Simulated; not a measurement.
# Lattice dynamics of KNaLi2S2 (built on the sites of a database entry of KLiS)

Wanted: phonon frequencies of KNaLi2S2 (built on the sites of a database entry of KLiS) and what follows from them.

Program: an electronic-structure code. Level of theory: DFT PBEsol, scalar-relativistic, plane waves, PAW. Results are calculated unless marked as measured.

The structure was built from a prototype and need not be the compound's stable phase.

**1. The starting structure**

It takes space group P4mm (No. 99, tetragonal). Conventional cell: a = 4.112 Å, b = 4.112 Å, c = 6.620 Å, α = 90.00°, β = 90.00°, γ = 90.00°. Na has 4 Li at 3.05 Å and 6 S at 3.08 to 3.49 Å nearest. Nearest to K lie 4 Li at 3.05 Å and 6 S at 3.08 to 3.49 Å. Li has 4 S at 2.40 Å nearest. Nearest to S lie 4 Li at 2.40 Å and 4 K at 3.08 Å and 2 Na at 3.13 to 3.49 Å. Nearest to S lie 4 Li at 2.40 Å and 4 Na at 3.08 Å and 2 K at 3.13 to 3.49 Å. Farther neighbours and most contacts between anions are not listed.

**2. Coarse relaxation**

The start is far from rest, so a relaxation with loose tolerances brings it close first.

input.yaml

```yaml
crystal:
  lattice:
    - [4.11175, 0.0, 0.0]
    - [0.0, 4.11175, 0.0]
    - [0.0, 0.0, 6.61992]
  atoms:
    - { symbol: Na, position: [0.5, 0.0, 0.66023995] }
    - { symbol: K, position: [0.0, 0.5, 0.33976005] }
    - { symbol: Li, position: [0.5, 0.5, 0.0] }
    - { symbol: Li, position: [0.0, 0.0, 0.0] }
    - { symbol: S, position: [0.5, 0.0, 0.1872725] }
    - { symbol: S, position: [0.0, 0.5, 0.8127275] }
kpoints:
  mp_grid: { grid: [6, 6, 4] }
hamiltonian:
  xc: pbesol
scf:
  occupations: { method: gaussian, width: 0.1 }
output:
  forces: true
  stress: true
  eigenvalues: true
relax:
  adjacent_minimum: "off"
  f_tol: 0.05
  max_steps: 80
  cell: { stress_tol: 0.5 }
```

The run is started by

```
> dft run input.yaml --threads 8 --pin off --max-ram 14336MiB --backend cpu --events-out ev --progress --plain --runs-dir out
```

Numbers of over 12 decimals in the logs are rounded to 6 here.

Output:

```text
The last accepted step is kept in <dir> (removed where the run ends without a failure and the disk answers)
Engine: dft, x86_64-unknown-linux-gnu
Pseudopotentials: kind: paw
Pseudopotential: Na, paw, valence charge 9, recommended cutoff 420 eV (normal), Na.paw
Pseudopotential: K, paw, valence charge 9, recommended cutoff 420 eV (normal), K.paw
[...]
cell:  # Å, volume = 116.3701 Å³
    - [4.148849, 0.0, 0]
    - [0.0, 4.148849, 0.0]
    - [0, 0.0, 6.760615]
  atoms:
    - { symbol: Na, position: [0.5, 0.0, 0.666198] }
    - { symbol: K, position: [0, 0.5, 0.349033] }
    - { symbol: Li, position: [0.5, 0.5, -0.00310419] }
    - { symbol: Li, position: [0, 0.0, -0.00310419] }
    - { symbol: S, position: [0.5, 0.0, 0.193165] }
    - { symbol: S, position: [0, 0.5, 0.797813] }
[key lines of the parts left out:]
SCF converged after 4 iterations
Free energy (F): -5175.020389 eV
Fermi energy:    4.730427 eV
P = ⅓ Tr σ = -0.0518 GPa (-0.518 kbar)
```

Elapsed: 4.6 s, on 8 threads of Intel Xeon Platinum 8488C (Sapphire Rapids), shared host; peak memory 0.57 GiB.

Relaxation path:

```csv
step,energy less that of the first step (eV),largest force component (eV/Å),pressure (GPa),volume (Å³)
1,0.0000,0.6144,1.74,111.92
2,-0.0611,0.1302,0.80,113.48
3,-0.0717,0.0238,0.27,115.21
4,-0.0735,0.0403,-0.05,116.37
5*,-0.0735,0.0402,-0.05,116.37
```

Relaxation steps marked * repeat the geometry before them on a plane-wave basis chosen anew for their cell, so energy and pressure can jump there.

Forces are held to the 8 operations that the run works with; a distortion that breaks them can't arise in this run.

```
conventional cell, symmetrised  before  after  change
                         a (Å)   4.112  4.149  +0.9 %
                         b (Å)   4.112  4.149  +0.9 %
                         c (Å)   6.620  6.761  +2.1 %
              volume (Å³/atom)   18.65  19.40  +4.0 %
```

The atoms that moved most (Å, as changes of fractional coordinates times the final cell):

```csv
atom,dx,dy,dz,length
S6,0.000,0.000,-0.101,0.101
K2,0.000,0.000,0.063,0.063
Na1,0.000,0.000,0.040,0.040
S5,0.000,0.000,0.040,0.040
Li3,0.000,0.000,-0.021,0.021
Li4,0.000,0.000,-0.021,0.021
```

The relaxed structure:

```xyz
6
Lattice="4.1488 0.0000 0.0000 0.0000 4.1488 0.0000 0.0000 0.0000 6.7606" Properties=species:S:1:pos:R:3 pbc="T T T"
Na    2.0744    0.0000    4.5039
K     0.0000    2.0744    2.3597
Li    2.0744    2.0744   -0.0210
Li    0.0000    0.0000   -0.0210
S     2.0744    0.0000    1.3059
S     0.0000    2.0744    5.3937
```

This step gave:

| Item | Value |
| --- | --- |
| pressure | -0.05181 GPa |
| gap on the k-mesh | 2.718 eV |
| volume per atom | 19.40 Å³ |
| direct gap on mesh | 2.726 eV |

In this step the volume went from 18.65 to 19.40 Å³/atom.

**3. Relaxation**

Harmonic phonons are second derivatives at a point where the forces vanish, and they are wanted at zero stress, so atoms and cell are relaxed first.

input.yaml

```yaml
crystal:
  lattice:
    - [4.1488485537, 0.0, 0.0]
    - [0.0, 4.1488485537, 0.0]
    - [0.0, 0.0, 6.7606150529]
  atoms:
    - { symbol: Na, position: [0.5, 0.0, 0.6661981047] }
    - { symbol: K, position: [0.0, 0.5, 0.349032747] }
    - { symbol: Li, position: [0.5, 0.5, -0.003104193] }
    - { symbol: Li, position: [0.0, 0.0, -0.003104193] }
    - { symbol: S, position: [0.5, 0.0, 0.1931648288] }
    - { symbol: S, position: [0.0, 0.5, 0.7978127056] }
kpoints:
  mp_grid: { grid: [6, 6, 4] }
hamiltonian:
  xc: pbesol
scf:
  occupations: { method: gaussian, width: 0.02 }
output:
  forces: true
  stress: true
  eigenvalues: true
relax:
  adjacent_minimum: "off"
  f_tol: 0.005
  max_steps: 80
  cell: { stress_tol: 0.05 }
```

Output:

```text
[...]
Crystal: 6 atoms, lattice volume = 116.370 Å³
Basis set: ecut = 420 eV, 2271 PW (Γ), exchange–correlation on 60×60×96 points (8 copies of the dense FFT grid, shifted against one another)
Bands: 24, of which v1, the nominal top of the filled ones, is band 18 counted from 1 (17 counted from 0)
Symmetry: 8 space group operations
[...]
k-points: 30 of 144 (time reversal used)
[...]
- [4.136684, 0, 3.309356207811043e-18]
    - [0, 4.136684, 0]
    - [5.392648852892594e-18, 0, 6.796866]
  atoms:
    - { symbol: Na, position: [0.500000, 0, 0.670047] }
    - { symbol: K, position: [-2.9099591946862134e-19, 0.500000, 0.348114] }
    - { symbol: Li, position: [0.500000, 0.500000, -0.00303197] }
    - { symbol: Li, position: [0, 0, -0.00303197] }
    - { symbol: S, position: [0.500000, 0, 0.192235] }
    - { symbol: S, position: [-6.788344650715408e-19, 0.500000, 0.795669] }
[key lines of the parts left out:]
SCF converged after 5 iterations
Free energy (F): -5175.021382 eV
Fermi energy:    4.736404 eV
P = ⅓ Tr σ = 0.0039 GPa (0.039 kbar)
```

It took 5.1 s on 8 threads; peak memory 0.59 GiB.

Relaxation path:

```csv
step,energy less that of the first step (eV),largest force component (eV/Å),pressure (GPa),volume (Å³)
1,0.0000,0.0402,-0.05,116.37
2,-0.0006,0.0246,0.02,116.09
3,-0.0007,0.0115,0.00,116.17
4,-0.0009,0.0099,0.00,116.23
5,-0.0010,0.0044,0.00,116.31
6*,-0.0010,0.0044,0.00,116.31
```

Relaxation steps marked * repeat the geometry before them on a plane-wave basis chosen anew for their cell, so energy and pressure can jump there.

The run keeps the 8 symmetry operations that it works with, so distortions that break them were not tested.

```csv
"conventional cell, symmetrised",before,after,change
a (Å),4.149,4.137,-0.3 %
b (Å),4.149,4.137,-0.3 %
c (Å),6.761,6.797,+0.5 %
volume (Å³/atom),19.40,19.38,-0.1 %
```

The atoms that moved most (Å, as changes of fractional coordinates times the final cell):

```csv
atom,dx,dy,dz,length
Na1,0.000,0.000,0.026,0.026
S6,0.000,0.000,-0.015,0.015
S5,0.000,0.000,-0.006,0.006
K2,0.000,0.000,-0.006,0.006
```

Final coordinates:

```xyz
6
Lattice="4.1367 0.0000 0.0000 0.0000 4.1367 0.0000 0.0000 0.0000 6.7969" Properties=species:S:1:pos:R:3 pbc="T T T"
Na    2.0683    0.0000    4.5542
K     0.0000    2.0683    2.3661
Li    2.0683    2.0683   -0.0206
Li    0.0000    0.0000   -0.0206
S     2.0683    0.0000    1.3066
S     0.0000    2.0683    5.4081
```

This step gave:

| Property | Result |
| --- | --- |
| pressure | 0.003922 GPa |
| gap on the k-mesh | 2.729 eV |
| volume per atom | 19.38 Å³ |
| direct gap on mesh | 2.738 eV |

In this step the volume went from 19.40 to 19.38 Å³/atom.

**4. Relaxing to small forces for the phonons**

Phonons need a cell at rest on their own settings, so the relaxation is repeated with tight tolerances on forces and stress, using the mesh and the filling of the phonon run that follows.

input.yaml

```yaml
crystal:
  lattice:
    - [4.1366841839, 0.0, 0.0]
    - [0.0, 4.1366841839, 0.0]
    - [0.0, 0.0, 6.7968660181]
  atoms:
    - { symbol: Na, position: [0.5, 0.0, 0.670046824] }
    - { symbol: K, position: [0.0, 0.5, 0.3481136105] }
    - { symbol: Li, position: [0.5, 0.5, -0.0030319709] }
    - { symbol: Li, position: [0.0, 0.0, -0.0030319709] }
    - { symbol: S, position: [0.5, 0.0, 0.1922349608] }
    - { symbol: S, position: [0.0, 0.5, 0.7956685466] }
kpoints:
  mp_grid: { grid: [6, 6, 4] }
hamiltonian:
  xc: pbesol
scf:
  occupations: { method: fixed }
output:
  forces: true
  stress: true
  eigenvalues: true
relax:
  adjacent_minimum: "off"
  f_tol: 0.001
  max_steps: 60
  cell: { stress_tol: 0.01 }
```

Output:

```text
[...]
Crystal: 6 atoms, lattice volume = 116.309 Å³
Basis set: ecut = 420 eV, 2271 PW (Γ), exchange–correlation on 60×60×96 points (8 copies of the dense FFT grid, shifted against one another)
Bands: 24, of which v1, the nominal top of the filled ones, is band 18 counted from 1 (17 counted from 0)
Symmetry: 8 space group operations
[...]
k-points: 30 of 144 (time reversal used)
[...]
cell:  # Å, volume = 116.3642 Å³
    - [4.135231, 0.0, 0]
    - [0.0, 4.135231, 0.0]
    - [0, 0.0, 6.804868]
  atoms:
    - { symbol: Na, position: [0.5, 0.0, 0.670799] }
    - { symbol: K, position: [0, 0.5, 0.348135] }
    - { symbol: Li, position: [0.5, 0.5, -0.00318515] }
    - { symbol: Li, position: [0, 0.0, -0.00318515] }
    - { symbol: S, position: [0.5, 0.0, 0.191855] }
    - { symbol: S, position: [0, 0.5, 0.795581] }
[key lines of the parts left out:]
SCF converged after 9 iterations
Free energy (F): -5175.021397 eV
Fermi energy:    3.370159 eV
P = ⅓ Tr σ = 0.0008 GPa (0.008 kbar)
```

The job ended after 7.5 s (8 threads; peak memory 0.55 GiB; 50 s of CPU time).

The steps of the relaxation:

```csv
step,energy less that of the first step (eV),largest force component (eV/Å),pressure (GPa),volume (Å³)
1,0.0000,0.0044,0.00,116.31
2,0.0000,0.0015,0.00,116.33
3,0.0000,0.0018,0.00,116.34
4,0.0000,0.0020,0.00,116.36
5,0.0000,0.0010,0.00,116.36
6*,0.0000,0.0010,0.00,116.36
7,0.0000,0.0002,0.00,116.36
8*,0.0000,0.0002,0.00,116.36
```

Relaxation steps marked * repeat the geometry before them on a plane-wave basis chosen anew for their cell, so energy and pressure can jump there.

The run keeps the 8 symmetry operations that it works with, so distortions that break them were not tested.

```csv
"conventional cell, symmetrised",before,after,change
a (Å),4.137,4.135,-0.0 %
b (Å),4.137,4.135,-0.0 %
c (Å),6.797,6.805,+0.1 %
volume (Å³/atom),19.38,19.39,+0.0 %
```

The relaxed structure:

```xyz
6
Lattice="4.1352 0.0000 0.0000 0.0000 4.1352 0.0000 0.0000 0.0000 6.8049" Properties=species:S:1:pos:R:3 pbc="T T T"
Na    2.0676    0.0000    4.5647
K     0.0000    2.0676    2.3690
Li    2.0676    2.0676   -0.0217
Li    0.0000    0.0000   -0.0217
S     2.0676    0.0000    1.3055
S     0.0000    2.0676    5.4138
```

Numbers from this step:

| Property | Result |
| --- | --- |
| pressure | 7.75e-4 GPa |
| gap on the k-mesh | 2.725 eV |
| volume per atom | 19.39 Å³ |
| direct gap on mesh | 2.734 eV |

The largest force component left is 0.24 meV/Å and the pressure is 0.001 GPa, within the tolerances set. The cell now holds 19.39 Å³/atom.

(Continued in part 2 of 3.)

[Logs are printed without paths, hosts, clocks, repeated set-up lines and the standing remarks that a program may print on its own settings, such as how far it seeks lower states.]

[Hosts, paths, dates, database ids (printed as entryN), source tags and the programs' standing remarks are cut or masked in the printed files.]
